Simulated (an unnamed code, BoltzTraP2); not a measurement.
## Strain and the band edges of Ca2TeSe (invented, alpha-NaFeO2 type)

Wanted: volume and shear deformation potentials of Ca2TeSe (invented, alpha-NaFeO2 type), with elastic constants from the same runs. The cell was relaxed beforehand at this level; its volume lies 5.2 % under that of the starting entry.

Calculated with the unnamed code; DFT PBEsol, scalar-relativistic, plane waves, PAW.

## (1) The structure

The structure is trigonal, space group R-3m (No. 166). Conventional cell: a = 4.293 Å, b = 4.293 Å, c = 21.131 Å, α = 90.00°, β = 90.00°, γ = 120.00°. Nearest to Se lie 6 Ca at 2.97 Å. Nearest to Te lie 6 Ca at 3.11 Å. Nearest to Ca lie 3 Se at 2.97 Å and 3 Te at 3.11 Å. Farther neighbours and most contacts between anions are not listed.

## (2) Tight relaxation

The runs that follow take small differences, which need a base closer to rest than an ordinary relaxation gives.

File input.yaml:

```yaml
crystal:
  lattice:
    - [2.146510929, 1.2392884985, 7.0436782766]
    - [-2.146510929, 1.2392884985, 7.0436782766]
    - [0.0, -2.4785774896, 7.0436781899]
  atoms:
    - { symbol: Se, position: [1.0, 0.0, 0.0] }
    - { symbol: Te, position: [0.5, 0.5, 0.5] }
    - { symbol: Ca, position: [0.2555378585, 0.2555378585, 0.2555378585] }
    - { symbol: Ca, position: [0.7444621415, 0.7444621415, 0.7444621415] }
kpoints:
  mp_grid: { grid: [9, 9, 9] }
hamiltonian:
  xc: pbesol
scf:
  occupations: { method: fixed }
output:
  forces: true
  stress: true
  eigenvalues: true
relax:
  adjacent_minimum: "off"
  f_tol: 0.001
  max_steps: 60
  cell: { stress_tol: 0.01 }
```

The run is started by

```bash
> dft run input.yaml --threads 2 --pin off --max-ram 5120MiB --backend cpu --events-out ev --progress --plain --runs-dir out
```

Numbers of over 12 decimals in the logs are rounded to 6 here.

The program printed:

```text
[...]
cell:  # Å, volume = 112.3998 Å³
    - [2.146360, 1.239201, 7.043194]
    - [-2.146360, 1.239201, 7.043194]
    - [0, -2.478403, 7.043194]
  atoms:
    - { symbol: Se, position: [1.0, 0.0, 0.0] }
    - { symbol: Te, position: [0.5, 0.5, 0.5] }
    - { symbol: Ca, position: [0.255527, 0.255527, 0.255527] }
    - { symbol: Ca, position: [0.744473, 0.744473, 0.744473] }
[key lines of the parts left out:]
SCF converged after 5 iterations
Free energy (F): -15920.536234 eV
Fermi energy:    7.617134 eV
P = ⅓ Tr σ = -0.0000 GPa (-0.000 kbar)
```

It took 21 s on 2 threads of Intel Xeon Platinum 8488C (Sapphire Rapids), shared host; peak memory 0.63 GiB; 40 s of CPU time.

Little changed from the start: no atom moved by 0.005 Å and no cell edge by 0.1 %.

This step gave:

* free energy: -15920.5362 eV
* pressure: -2.84e-5 GPa
* energy per atom: -3980.1341 eV
* volume per atom: 28.10 Å³
* VBM k: 0, 0, 0
* CBM k: 0.1111, -0.4444, -0.4444
* gap on the ground-state mesh: 1.391 eV
* direct gap on the ground-state mesh: 2.326 eV

## (3) Effective masses

Central differences along 13 directions give the curvature at each extremum. Two step lengths are used, which the caption names.

File input.yaml:

```yaml
crystal:
  lattice:
    - [2.1463601032, 1.2392014191, 7.0431941635]
    - [-2.1463601032, 1.2392014191, 7.0431941635]
    - [0.0, -2.4784033309, 7.0431940768]
  atoms:
    - { symbol: Se, position: [1.0, 0.0, 0.0] }
    - { symbol: Te, position: [0.5, 0.5, 0.5] }
    - { symbol: Ca, position: [0.2555272463, 0.2555272463, 0.2555272463] }
    - { symbol: Ca, position: [0.7444727537, 0.7444727537, 0.7444727537] }
kpoints:
  mp_grid: { grid: [9, 9, 9] }
hamiltonian:
  xc: pbesol
scf:
  occupations: { method: gaussian, width: 0.01 }
  n_extra_bands: 10
output:
  eigenvalues: true
  eigenstates:
    kpoints:
      - [0.0, -0.5, -0.5]
      - [0.002732831, -0.502732831, -0.5]
      - [0.0015778, -0.4984222, -0.503155601]
      - [0.008967673, -0.491032327, -0.491032327]
      - [0.003048076, -0.50081673, -0.502231347]
      - [0.00081673, -0.503048076, -0.497768653]
      - [0.008273506, -0.4955913, -0.493658897]
      - [-0.0044087, -0.508273506, -0.506341103]
      [... 98 more points cut here ...]
checkpoint:
  read: start.run
  write: ck
  compress: false
  write_wavefunctions: false
  write_every: 100000
```

The program printed:

```text
Warning: checkpoint.read: basis.xc_grid differs: saved 2, current 1 (points along each axis for each point of the dense box; where the key is left out runs that use forces, runs that use the stress, dielectric runs by a finite field, finite-displacement phonons, runs of phonons.displacement_patterns under a GGA or a meta-GGA, phonons by method: dfpt, dielectric runs by the response, runs on support functions, runs on [...]
[...]
--- Band table (eV; the first three rows and the last of 85) ---
  k-point 0: bands = [... 22 lower, 5.9276, 7.3297, 7.6171, 7.6171, 10.2638, 10.6194, 10.6194, 10.6471, ... 6 higher]
  k-point 1: bands = [... 22 lower, 5.9164, 6.9472, 7.1702, 7.4475, 10.5077, 10.5787, 10.8926, 10.9557, ... 6 higher]
  k-point 2: bands = [... 22 lower, 5.8834, 5.9465, 6.7531, 7.1117, 10.2869, 11.0359, 11.3786, 11.3843, ... 6 higher]
  k-point 84: bands = [... 22 lower, 6.0620, 6.1555, 6.8910, 7.1384, 10.3786, 10.8097, 11.1752, 11.4616, ... 6 higher]
[key lines of the parts left out:]
SCF converged after 3 iterations
Free energy (F): -15920.536235 eV
Fermi energy:    8.312400 eV
```

Elapsed: 8.6 s, on 2 threads; peak memory 0.59 GiB; 17 s of CPU time.

Numbers from this step:

```
gap                             : 1.355 eV
least direct gap at the extrema : 2.307 eV
```

Principal masses from central differences at 0.008 and 0.03 1/Å; none where several bands meet, where no mass tensor could be fitted or where the gap at the point is too small for a parabola. Band extrema:

```
      band  point  k1    k2    k3  valleys in the zone  degeneracy  E - E_VBM (eV)  direct gap there (eV)  m1 (m_e)  m2 (m_e)  m3 (m_e)  DOS mass of one valley (m_e)  conductivity mass (m_e)  non-parabolicity (1/eV)
conduction      F   0  -0.5  -0.5                    3           1           1.355                  2.307      0.25     0.263      1.41                         0.453                    0.352                        -
   valence      Γ   0     0     0                    1           2               0                  2.647         -         -         -                             -                        -                        -
```

The refined gap is 1.355 eV, 36 meV under the value on the ground-state mesh, which misses an extremum. Spin–orbit coupling is left out, and with these heavy atoms it can move the edges and change the masses.

## (4) Strained cell: uniform, +0.5 %

Uniform scaling of the cell gives the volume potentials and the stiffness against it.

The cell differs from the one that the last finished run ended in (a 7.467 → 7.504 Å, b 7.467 → 7.504 Å, c 7.467 → 7.504 Å).

File input.yaml:

```yaml
crystal:
  lattice:
    - [2.1570919037, 1.2453974262, 7.0784101343]
    - [-2.1570919037, 1.2453974262, 7.0784101343]
    - [0.0, -2.4907953476, 7.0784100472]
  atoms:
    - { symbol: Se, position: [1.0, 0.0, 0.0] }
    - { symbol: Te, position: [0.5, 0.5, 0.5] }
    - { symbol: Ca, position: [0.2555272463, 0.2555272463, 0.2555272463] }
    - { symbol: Ca, position: [0.7444727537, 0.7444727537, 0.7444727537] }
kpoints:
  mp_grid: { grid: [6, 6, 6] }
hamiltonian:
  xc: pbesol
scf:
  occupations: { method: gaussian, width: 0.01 }
  n_extra_bands: 8
output:
  forces: true
  stress: true
  eigenvalues: true
  eigenstates:
    kpoints: [[0.0, 0.5, 0.5], [0.5, 0.0, 0.5], [0.5, 0.5, 0.0], [0.0, 0.0, 0.0]]
  write_potential: true
  volumetric_format: npy
relax:
  adjacent_minimum: "off"
  f_tol: 0.002
  max_steps: 30
```

The program printed:

```text
[...]
--- Relaxed structure (3 steps of the walk, 2 accepted, 0 SCFs on fresh bases) ---
  F+E_penalty+E_count = -15920.53093532 eV   max|allowed force component| = 1.676e-5 eV/Å
  atoms:
    - { symbol: Se, position: [1.0, 5.551115123125783e-17, 0.0] }
    - { symbol: Te, position: [0.500000, 0.500000, 0.500000] }
    - { symbol: Ca, position: [0.255473, 0.255473, 0.255473] }
    - { symbol: Ca, position: [0.744527, 0.744527, 0.744527] }
[key lines of the parts left out:]
SCF converged after 4 iterations
Free energy (F): -15920.530935 eV
Fermi energy:    8.134502 eV
P = ⅓ Tr σ = -0.6533 GPa (-6.533 kbar)
```

It took 7.4 s on 2 threads; peak memory 0.53 GiB; 14 s of CPU time.

Hardly anything moved in the relaxation; the energy changed by under 0.2 meV an atom.

From the run's Fermi level; bands 1 to 26 are filled. Levels at the listed points:

```
 k1   k2   k3  band 24 (eV)  band 25 (eV)  band 26 (eV)  band 27 (eV)  band 28 (eV)  band 29 (eV)
  0  0.5  0.5        -2.241        -1.929        -1.631        0.6997         2.874         3.342
0.5    0  0.5        -2.241        -1.929        -1.631        0.6997         2.874         3.342
0.5  0.5    0        -2.241        -1.929        -1.631        0.6997         2.874         3.342
  0    0    0       -0.9822       -0.6997       -0.6997         1.893         2.318         2.318
```

The pressure is -0.65 GPa.

## (5) Strained cell: uniform, -0.5 %

The opposite sign, so that central differences cancel the even orders.

The cell differs from the one that the last finished run ended in (a 7.504 → 7.429 Å, b 7.504 → 7.429 Å, c 7.504 → 7.429 Å).

Changes to input.yaml since step 4:

```diff
@@ -2,5 +2,5 @@
   lattice:
-    - [2.1570919037, 1.2453974262, 7.0784101343]
-    - [-2.1570919037, 1.2453974262, 7.0784101343]
-    - [0.0, -2.4907953476, 7.0784100472]
+    - [2.1356283027, 1.233005412, 7.0079781926]
+    - [-2.1356283027, 1.233005412, 7.0079781926]
+    - [0.0, -2.4660113143, 7.0079781064]
   atoms:
```

The program printed:

```text
[...]
Crystal: 4 atoms, lattice volume = 110.722 Å³
Basis set: ecut = 420 eV, 2135 PW (Γ), FFT grids on a1−a2, a2, −a2+a3, exchange–correlation on 60×100×60 points (8 copies of the dense FFT grid, shifted against one another)
Bands: 34, of which v1, the nominal top of the filled ones, is band 26 counted from 1 (25 counted from 0)
Symmetry: 12 space group operations
[...]
--- Relaxed structure (3 steps of the walk, 2 accepted, 0 SCFs on fresh bases) ---
  F+E_penalty+E_count = -15920.53060703 eV   max|allowed force component| = 2.211e-5 eV/Å
  atoms:
    - { symbol: Se, position: [1.0, 0.0, 5.551115123125783e-17] }
    - { symbol: Te, position: [0.500000, 0.500000, 0.5] }
    - { symbol: Ca, position: [0.255564, 0.255564, 0.255564] }
    - { symbol: Ca, position: [0.744436, 0.744436, 0.744436] }
[key lines of the parts left out:]
SCF converged after 4 iterations
Free energy (F): -15920.530607 eV
Fermi energy:    8.458567 eV
P = ⅓ Tr σ = 0.7197 GPa (7.197 kbar)
```

It took 6.8 s on 2 threads; peak memory 0.52 GiB.

Hardly anything moved in the relaxation; the energy changed by under 0.2 meV an atom.

From the run's Fermi level; bands 1 to 26 are filled. Levels at the listed points:

```
 k1   k2   k3  band 24 (eV)  band 25 (eV)  band 26 (eV)  band 27 (eV)  band 28 (eV)  band 29 (eV)
  0  0.5  0.5         -2.27        -1.929        -1.627         0.654         2.961         3.467
0.5    0  0.5         -2.27        -1.929        -1.627         0.654         2.961         3.467
0.5  0.5    0         -2.27        -1.929        -1.627         0.654         2.961         3.467
  0    0    0        -0.946        -0.654        -0.654         2.045          2.33          2.33
```

The pressure is 0.72 GPa.

## (6) Strained cell: along x, +0.5 %

A stretch along x gives the potentials and stresses for that axis.

The cell differs from the one that the last finished run ended in (a 7.429 → 7.470 Å, b 7.429 → 7.470 Å, c 7.429 → 7.467 Å).

Changes to input.yaml since step 5:

```diff
@@ -2,5 +2,5 @@
   lattice:
-    - [2.1356283027, 1.233005412, 7.0079781926]
-    - [-2.1356283027, 1.233005412, 7.0079781926]
-    - [0.0, -2.4660113143, 7.0079781064]
+    - [2.1570919037, 1.2392014191, 7.0431941635]
+    - [-2.1570919037, 1.2392014191, 7.0431941635]
+    - [0.0, -2.4784033309, 7.0431940768]
   atoms:
```

The program printed:

```text
[...]
Crystal: 4 atoms, lattice volume = 112.962 Å³
Basis set: ecut = 420 eV, 2171 PW (Γ), FFT grids on a1−a2, a2, −a2+a3, exchange–correlation on 60×100×60 points (8 copies of the dense FFT grid, shifted against one another)
Bands: 34, of which v1, the nominal top of the filled ones, is band 26 counted from 1 (25 counted from 0)
Symmetry: 4 space group operations
[...]
--- Relaxed structure (3 steps of the walk, 3 accepted, 0 SCFs on fresh bases) ---
  F+E_penalty+E_count = -15920.53372958 eV   max|allowed force component| = 4.527e-4 eV/Å
  atoms:
    - { symbol: Se, position: [1.0, 0.0, 5.551115123125783e-17] }
    - { symbol: Te, position: [0.5, 0.5, 0.500000] }
    - { symbol: Ca, position: [0.255353, 0.255353, 0.255809] }
    - { symbol: Ca, position: [0.744647, 0.744647, 0.744191] }
[key lines of the parts left out:]
SCF converged after 4 iterations
Free energy (F): -15920.533730 eV
Fermi energy:    8.243069 eV
P = ⅓ Tr σ = -0.2148 GPa (-2.148 kbar)
```

Wall time 13 s (2 threads); peak memory 0.61 GiB; 25 s of CPU time.

Hardly anything moved in the relaxation; the energy changed by under 0.2 meV an atom.

From the run's Fermi level; bands 1 to 26 are filled. Levels at the listed points:

```
 k1   k2   k3  band 24 (eV)  band 25 (eV)  band 26 (eV)  band 27 (eV)  band 28 (eV)  band 29 (eV)
  0  0.5  0.5        -2.241        -1.927        -1.628        0.6835         2.908         3.385
0.5    0  0.5        -2.241        -1.927        -1.628        0.6835         2.908         3.385
0.5  0.5    0        -2.248        -1.921        -1.661         0.682         2.896         3.373
  0    0    0       -0.9623       -0.7055        -0.682         1.944         2.298         2.332
```

## (7) Strained cell: along x, -0.5 %

The same strain reversed: the difference of the two runs gives the linear term.

The cell differs from the one that the last finished run ended in (γ 33.6 → 33.3°; other edges change by under 0.2 %).

Changes to input.yaml since step 6:

```diff
@@ -2,4 +2,4 @@
   lattice:
-    - [2.1570919037, 1.2392014191, 7.0431941635]
-    - [-2.1570919037, 1.2392014191, 7.0431941635]
+    - [2.1356283027, 1.2392014191, 7.0431941635]
+    - [-2.1356283027, 1.2392014191, 7.0431941635]
     - [0.0, -2.4784033309, 7.0431940768]
```

The program printed:

```text
[...]
Crystal: 4 atoms, lattice volume = 111.838 Å³
Basis set: ecut = 420 eV, 2155 PW (Γ), FFT grids on a1−a2, a2, −a2+a3, exchange–correlation on 60×100×60 points (8 copies of the dense FFT grid, shifted against one another)
Bands: 34, of which v1, the nominal top of the filled ones, is band 26 counted from 1 (25 counted from 0)
Symmetry: 4 space group operations
[...]
--- Relaxed structure (2 steps of the walk, 2 accepted, 0 SCFs on fresh bases) ---
  F+E_penalty+E_count = -15920.53358256 eV   max|allowed force component| = 7.187e-4 eV/Å
  atoms:
    - { symbol: Se, position: [1.0, 0.0, -5.551115123125783e-17] }
    - { symbol: Te, position: [0.5, 0.5, 0.500000] }
    - { symbol: Ca, position: [0.255693, 0.255693, 0.255215] }
    - { symbol: Ca, position: [0.744307, 0.744307, 0.744785] }
[key lines of the parts left out:]
SCF converged after 4 iterations
Free energy (F): -15920.533583 eV
Fermi energy:    8.358876 eV
P = ⅓ Tr σ = 0.2422 GPa (2.422 kbar)
```

Wall time 9.5 s (2 threads); peak memory 0.59 GiB; 19 s of CPU time.

No atom moved by 0.005 Å in the relaxation.

From the run's Fermi level; bands 1 to 26 are filled. Levels at the listed points:

```
 k1   k2   k3  band 24 (eV)  band 25 (eV)  band 26 (eV)  band 27 (eV)  band 28 (eV)  band 29 (eV)
  0  0.5  0.5        -2.281        -1.943        -1.642        0.6596         2.914         3.411
0.5    0  0.5        -2.281        -1.943        -1.642        0.6596         2.914         3.411
0.5  0.5    0        -2.275         -1.95        -1.607        0.6609         2.926         3.424
  0    0    0       -0.9784       -0.6837       -0.6595         1.981         2.305         2.339
```

## (8) Strained cell: along z, +0.5 %

A stretch along z gives the potentials and stresses for that axis.

The cell differs from the one that the last finished run ended in (a 7.463 → 7.500 Å, b 7.463 → 7.500 Å, c 7.467 → 7.500 Å).

Changes to input.yaml since step 7:

```diff
@@ -2,5 +2,5 @@
   lattice:
-    - [2.1356283027, 1.2392014191, 7.0431941635]
-    - [-2.1356283027, 1.2392014191, 7.0431941635]
-    - [0.0, -2.4784033309, 7.0431940768]
+    - [2.1463601032, 1.2392014191, 7.0784101343]
+    - [-2.1463601032, 1.2392014191, 7.0784101343]
+    - [0.0, -2.4784033309, 7.0784100472]
   atoms:
```

The program printed:

```text
[...]
Crystal: 4 atoms, lattice volume = 112.962 Å³
Basis set: ecut = 420 eV, 2189 PW (Γ), FFT grids on a1−a2, a2, −a2+a3, exchange–correlation on 60×108×60 points (8 copies of the dense FFT grid, shifted against one another)
Bands: 34, of which v1, the nominal top of the filled ones, is band 26 counted from 1 (25 counted from 0)
Symmetry: 12 space group operations
[...]
--- Relaxed structure (3 steps of the walk, 2 accepted, 0 SCFs on fresh bases) ---
  F+E_penalty+E_count = -15920.53369562 eV   max|allowed force component| = 4.758e-6 eV/Å
  atoms:
    - { symbol: Se, position: [1.000000, -5.551115123125783e-17, -5.551115123125783e-17] }
    - { symbol: Te, position: [0.500000, 0.500000, 0.500000] }
    - { symbol: Ca, position: [0.255496, 0.255496, 0.255496] }
    - { symbol: Ca, position: [0.744504, 0.744504, 0.744504] }
[key lines of the parts left out:]
SCF converged after 4 iterations
Free energy (F): -15920.533696 eV
Fermi energy:    8.248484 eV
P = ⅓ Tr σ = -0.2161 GPa (-2.161 kbar)
```

It took 7.6 s on 2 threads; peak memory 0.53 GiB; 15 s of CPU time.

From the run's Fermi level; bands 1 to 26 are filled. Levels at the listed points:

```
 k1   k2   k3  band 24 (eV)  band 25 (eV)  band 26 (eV)  band 27 (eV)  band 28 (eV)  band 29 (eV)
  0  0.5  0.5        -2.276         -1.95        -1.623        0.6777         2.888         3.376
0.5    0  0.5        -2.276         -1.95        -1.623        0.6777         2.888         3.376
0.5  0.5    0        -2.276         -1.95        -1.623        0.6777         2.888         3.376
  0    0    0       -0.9981       -0.6777       -0.6777         1.931         2.327         2.327
```

[end of part 1 of 2]

[Launcher and loader lines and one remark on files are left out of these logs.]

[Logs are printed without paths, hosts, clocks, repeated set-up lines and the standing remarks that a program may print on its own settings, such as how far it seeks lower states.]

[Hosts, paths, dates, database ids (printed as entryN), source tags and the programs' standing remarks are cut or masked in the printed files.]
